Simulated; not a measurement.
# Residual resistivity of an alloy: Nb(100) with 4 layers of random Nb-W, 2x2

Wanted: resistance against the alloy's length, first Nb(100) with 4 layers of random Nb-W, 2x2.

Program: an electronic-structure code. Level of theory: plane-wave DFT, PBE, PAW files; ballistic transport by layer matching (Landauer), zero bias; PAW set soft_1. Results are calculated unless marked as measured.

Most raw output is cut from this account.

## 1. The structure

The cell holds 56 atoms: 44 Nb and 12 W. Its edges and angles: a = 6.613 Å, b = 6.613 Å, c = 23.144 Å, α = 90.0°, β = 90.0°, γ = 90.0°. It derives from Nb. Regions: lead, 40 atoms (40 Nb); scattering region, 16 atoms (12 W and 4 Nb). The structure is stacked along c, and the current runs across the ab planes.

## 2. With 4 alloy layers

In 4 layers a share of 0.75 of the sites is given to W at random. The layers about the cell's end stay perfect and serve as the lead. Energies from -0.05 to 0.05 eV in steps of 0.05 eV are too few for the program's thermal sum, so it prints no conductance; for a metal the transmission near the Fermi level serves, at a fraction of the cost.

input.yaml

```yaml
crystal:
  lattice:
    - [6.6126, 0.0, 0.0]
    - [0.0, 6.6126, 0.0]
    - [0.0, 0.0, 23.1441]
  atoms:
    - { symbol: Nb, position: [0.0, 0.0, 0.0357142857] }
    - { symbol: Nb, position: [0.0, 0.5, 0.0357142857] }
    - { symbol: Nb, position: [0.5, 0.0, 0.0357142857] }
    - { symbol: Nb, position: [0.5, 0.5, 0.0357142857] }
    - { symbol: Nb, position: [0.25, 0.25, 0.1071428571] }
    - { symbol: Nb, position: [0.25, 0.75, 0.1071428571] }
    - { symbol: Nb, position: [0.75, 0.25, 0.1071428571] }
    - { symbol: Nb, position: [0.75, 0.75, 0.1071428571] }
[... 44 atom lines left out ...]
    - { symbol: Nb, position: [0.25, 0.25, 0.9642857143] }
    - { symbol: Nb, position: [0.25, 0.75, 0.9642857143] }
    - { symbol: Nb, position: [0.75, 0.25, 0.9642857143] }
    - { symbol: Nb, position: [0.75, 0.75, 0.9642857143] }
kpoints:
  mp_grid: { grid: [4, 4, 1] }
hamiltonian:
  xc: pbe
  pseudopotentials: { kind: paw, paw: { folder: soft_1 } }
scf:
  occupations: { method: fermi_dirac, width: 0.1 }
output:
  transmission: { leads: [[0, 4]], kmesh: [8, 8], e_range: [-0.05, 0.05], de: 0.05 }
  write_potential: true
  write_density: true
  volumetric_format: npy
```

Command:

```sh
$ dft run input.yaml --threads 4 --pin off --max-ram 15360MiB --backend cpu --events-out ev --progress --plain --runs-dir out
```

It took 9.4 min on 4 threads of Arm Neoverse V2, shared host; peak memory 8.5 GiB.

Numbers from this step:

- free energy: -324933.7780 eV
- energy at zero smearing: -324932.7533 eV
- Fermi energy: 17.96 eV
- cell area: 43.73 Å²
- transmission per spin nearest the Fermi level: 5.561
- open channels per spin nearest the Fermi level: 10.86
- step of the lead's potential: 4 meV

Per spin. Table of transmission, zone mean by energy, zero at the Fermi level:

| energy (eV) | transmission, zone mean |
| --- | --- |
| -0.0500 | 5.75 |
| 0.0000 | 5.56 |
| 0.0500 | 5.40 |

Per spin. Table of open channels, zone mean, lead by energy, zero at the Fermi level:

| energy (eV) | open channels, zone mean, lead |
| --- | --- |
| -0.0500 | 11.7 |
| 0.0000 | 10.9 |
| 0.0500 | 10.4 |

Transmission over k1 and k2. At 0.0000 eV from the Fermi level.

Ten even steps from '_' (2.4) to '@' (10.2):
```
____..--==--..__
__..==**##**==..
::--**##%%##**--
--==##%%@@%%##==
::--**##%%##**--
__..==**##**==..
____..--==--..__
..____::--::____
```
Columns: k1 (b1) from -0.5 to 0.375; rows upwards: k2 (b2) from -0.5 to 0.375.

Open channels over k1 and k2. At 0.0000 eV from the Fermi level.

Ten even steps from '_' (4.0) to '@' (14.0):
```
__++++@@@@@@++++
**++**%%@@%%**++
**@@%%######%%@@
@@@@@@######@@@@
**@@%%######%%@@
**++**%%@@%%**++
__++++@@@@@@++++
____****@@****__
```
Columns: k1 (b1) from -0.5 to 0.375; rows upwards: k2 (b2) from -0.5 to 0.375.

Over the solved energies the transmission per spin lies between 5.40 and 5.75, out of 11.0 channels of the lead on average (up to 11.7).

## 3. With 8 alloy layers

In 8 layers a share of 0.75 of the sites is given to W at random. A fresh draw is used; the growth of the resistance with length is what counts.

System of this step: Nb(100) with 8 layers of random Nb-W, 2x2. The cell holds 72 atoms: 48 Nb and 24 W. Cell: a = 6.613 Å, b = 6.613 Å, c = 29.757 Å, α = 90.0°, β = 90.0°, γ = 90.0°. It derives from Nb. Regions: lead, 40 atoms (40 Nb); scattering region, 32 atoms (8 Nb and 24 W). The structure is stacked along c, and the current runs across the ab planes.

input.yaml

```yaml
crystal:
  lattice:
    - [6.6126, 0.0, 0.0]
    - [0.0, 6.6126, 0.0]
    - [0.0, 0.0, 29.7567]
  atoms:
    - { symbol: Nb, position: [0.0, 0.0, 0.0277777778] }
    - { symbol: Nb, position: [0.0, 0.5, 0.0277777778] }
    - { symbol: Nb, position: [0.5, 0.0, 0.0277777778] }
    - { symbol: Nb, position: [0.5, 0.5, 0.0277777778] }
    - { symbol: Nb, position: [0.25, 0.25, 0.0833333333] }
    - { symbol: Nb, position: [0.25, 0.75, 0.0833333333] }
    - { symbol: Nb, position: [0.75, 0.25, 0.0833333333] }
    - { symbol: Nb, position: [0.75, 0.75, 0.0833333333] }
[... 60 atom lines left out ...]
    - { symbol: Nb, position: [0.25, 0.25, 0.9722222222] }
    - { symbol: Nb, position: [0.25, 0.75, 0.9722222222] }
    - { symbol: Nb, position: [0.75, 0.25, 0.9722222222] }
    - { symbol: Nb, position: [0.75, 0.75, 0.9722222222] }
kpoints:
  mp_grid: { grid: [4, 4, 1] }
hamiltonian:
  xc: pbe
  pseudopotentials: { kind: paw, paw: { folder: soft_1 } }
scf:
  occupations: { method: fermi_dirac, width: 0.1 }
output:
  transmission: { leads: [[0, 4]], kmesh: [8, 8], e_range: [-0.05, 0.05], de: 0.05 }
  write_potential: true
  write_density: true
  volumetric_format: npy
```

The job ended after 23 min (4 threads; peak memory 8.5 GiB).

Numbers from this step:

| Item | Value |
| --- | --- |
| free energy | -467773.1069 eV |
| energy at zero smearing | -467771.9298 eV |
| Fermi energy | 18.11 eV |
| transmission per spin nearest the Fermi level | 3.950 |
| step of the lead's potential | 4.4 meV |

Per spin. Table of transmission, zone mean by energy, zero at the Fermi level:

| energy (eV) | transmission, zone mean |
| --- | --- |
| -0.0500 | 4.08 |
| 0.0000 | 3.95 |
| 0.0500 | 3.83 |

Over the solved energies the transmission per spin lies between 3.83 and 4.08, out of 11.0 channels of the lead on average (up to 11.7).

## 4. With 12 alloy layers

In 12 layers a share of 0.75 of the sites is given to W at random. A fresh draw is used; the growth of the resistance with length is what counts.

System of this step: Nb(100) with 12 layers of random Nb-W, 2x2. The cell holds 88 atoms: 52 Nb and 36 W. Cell: a = 6.613 Å, b = 6.613 Å, c = 36.369 Å, α = 90.0°, β = 90.0°, γ = 90.0°. It derives from Nb. Regions: lead, 40 atoms (40 Nb); scattering region, 48 atoms (36 W and 12 Nb). The structure is stacked along c, and the current runs across the ab planes.

input.yaml

```yaml
crystal:
  lattice:
    - [6.6126, 0.0, 0.0]
    - [0.0, 6.6126, 0.0]
    - [0.0, 0.0, 36.3693]
  atoms:
    - { symbol: Nb, position: [0.0, 0.0, 0.0227272727] }
    - { symbol: Nb, position: [0.0, 0.5, 0.0227272727] }
    - { symbol: Nb, position: [0.5, 0.0, 0.0227272727] }
    - { symbol: Nb, position: [0.5, 0.5, 0.0227272727] }
    - { symbol: Nb, position: [0.25, 0.25, 0.0681818182] }
    - { symbol: Nb, position: [0.25, 0.75, 0.0681818182] }
    - { symbol: Nb, position: [0.75, 0.25, 0.0681818182] }
    - { symbol: Nb, position: [0.75, 0.75, 0.0681818182] }
[... 76 atom lines left out ...]
    - { symbol: Nb, position: [0.25, 0.25, 0.9772727273] }
    - { symbol: Nb, position: [0.25, 0.75, 0.9772727273] }
    - { symbol: Nb, position: [0.75, 0.25, 0.9772727273] }
    - { symbol: Nb, position: [0.75, 0.75, 0.9772727273] }
kpoints:
  mp_grid: { grid: [4, 4, 1] }
hamiltonian:
  xc: pbe
  pseudopotentials: { kind: paw, paw: { folder: soft_1 } }
scf:
  occupations: { method: fermi_dirac, width: 0.1 }
output:
  transmission: { leads: [[0, 4]], kmesh: [8, 8], e_range: [-0.05, 0.05], de: 0.05 }
  write_potential: true
  write_density: true
  volumetric_format: npy
```

Run time: 35 min. Hardware: 4 threads; peak memory 9 GiB.

This step gave:

* free energy: -610612.5501 eV
* energy at zero smearing: -610611.2188 eV
* Fermi energy: 18.22 eV
* transmission per spin nearest the Fermi level: 3.374
* step of the lead's potential: 5.4 meV

Per spin. Transmission, zone mean against energy, zero at the Fermi level:

| energy (eV) | transmission, zone mean |
| --- | --- |
| -0.0500 | 3.52 |
| 0.0000 | 3.37 |
| 0.0500 | 3.32 |

Over the solved energies the transmission per spin lies between 3.32 and 3.52, out of 10.9 channels of the lead on average (up to 11.7).

## 5. Resistance against length

This step: plane-wave DFT, PBE, PAW files; ballistic transport by layer matching (Landauer), zero bias; residual resistivity from the slope of the area resistance, atoms on the host's lattice; PAW set soft_1.

This step gave:

```
resistivity           : 48.56 µΩ cm
intercept             : 0.2087 fΩ m²
scatter about the fit : 0.04453 fΩ m²
```

Resistance, by row:

| run | length (Å) | T | channels N | RA (fΩ m²) |
| --- | --- | --- | --- | --- |
| n4 | 6.613 | 5.571 | 10.96 | 0.4983 |
| n8 | 13.23 | 3.953 | 10.98 | 0.9138 |
| n12 | 19.84 | 3.404 | 10.9 | 1.14 |

Area resistance against length of the alloy:

| length of the alloy (Å) | area resistance (fΩ m²) |
| --- | --- |
| 6.61 | 0.498 |
| 13.23 | 0.914 |
| 19.84 | 1.14 |

The area resistance goes from 0.50 to 1.1 fΩ m² between 6.6 and 19.8 Å, a slope of 49 µΩ cm.

By hand from the end points: (1.140 − 0.4983) fΩ m² / (19.84 − 6.61) Å = 49 µΩ cm, since 1 fΩ m² per Å is 1000 µΩ cm.

## 6. Results

```yaml
resistivity_from_the_slope: 48.6 µΩ cm
area_resistance_over_6p61_a: 0.498 fΩ m²
area_resistance_over_13p2_a: 0.914 fΩ m²
area_resistance_over_19p8_a: 1.14 fΩ m²
```

The slope gives 49 µΩ cm. The points scatter by 0.045 fΩ m² about the line, with one random draw a length in a 2x2 cell, so the slope is a rough value. Read with a model of isotropic scattering on a spherical Fermi surface and the lead's 1.9×10¹⁵ S/m², this slope means a mean free path near 8.0 Å (a rough figure, since the alloy's own channel count differs); over these lengths the model's slope is within 3 % of its bulk resistivity. The atoms sit on the host's lattice, so scattering by size misfit is left out. Spin-orbit coupling is left out, which matters for W.

[Logs are printed without paths, hosts, clocks, repeated set-up lines and the standing remarks that a program may print on its own settings, such as how far it seeks lower states.]

[Hosts, paths, dates, database ids (printed as entryN), source tags and the programs' standing remarks are cut or masked in the printed files.]
